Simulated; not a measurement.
Computed results, one entry a study.

```cif
data_gese
_symmetry_space_group_name_H-M 'P 1'
_symmetry_Int_Tables_number 1
_cell_length_a 4.3159
_cell_length_b 3.9296
_cell_length_c 46.2713
_cell_angle_alpha 90.000
_cell_angle_beta 90.000
_cell_angle_gamma 90.000
_cell_volume 784.74
loop_
_atom_site_label
_atom_site_type_symbol
_atom_site_fract_x
_atom_site_fract_y
_atom_site_fract_z
_atom_site_occupancy
Ge1 Ge 0.04595 0.00000 0.41278 1
Se2 Se 0.45243 0.50000 0.41315 1
Se3 Se 0.95362 0.00000 0.46689 1
Ge4 Ge 0.54800 0.50000 0.46775 1
Ge5 Ge 0.04800 0.50000 0.53225 1
Se6 Se 0.45362 0.00000 0.53311 1
Se7 Se 0.95243 0.50000 0.58685 1
Ge8 Ge 0.54595 0.00000 0.58722 1
_calc_subject 'The puckered GeSe bilayer (AB) under a gate'
_calc_method 'plane-wave DFT, PBE-D3(BJ), built-in PAW (and 2 further levels or steps)'
_calc_program 'unnamed code'
_calc_settings_of_one_run 'cutoff 420 eV, 34×36×1 k-mesh, Fermi-Dirac occupations, smearing width 0.02585 eV, 2 layers, stack puckered GeSe bilayer (AB), gates one, above, added electrons 0, PAW set soft 2, distance from the layer to a gate 5 Å'
_calc_cost '12 runs, 63 min in all on 8 threads of Intel Xeon at 2.60GHz (Ice Lake), shared host (the runs of this entry)'
_calc_notes 'The program’s warnings: dispersion switch in reach. Spin-orbit coupling is left out.'
_calc_gap_with_uncharged_gates '1.15 eV'
_calc_gate_voltage_at_10x1e13_holes_per_cm2 '-7.79 V'
_calc_gate_voltage_at_10x1e13_electrons_per_cm2 '+6.97 V'
_calc_total_capacitance_near_8x1e13_holes_per_cm2 '2.22 µF/cm²'
```

[Logs are printed without paths, hosts, clocks, repeated set-up lines and the standing remarks that a program may print on its own settings, such as how far it seeks lower states.]

[Hosts, paths, dates, database ids (printed as entryN), source tags and the programs' standing remarks are cut or masked in the printed files.]

[Maps of the electrostatic potential energy from the program leave out the sawtooth potential of an applied field or a dipole correction, so their vacuum need not be flat; planar profiles and work functions include it.]
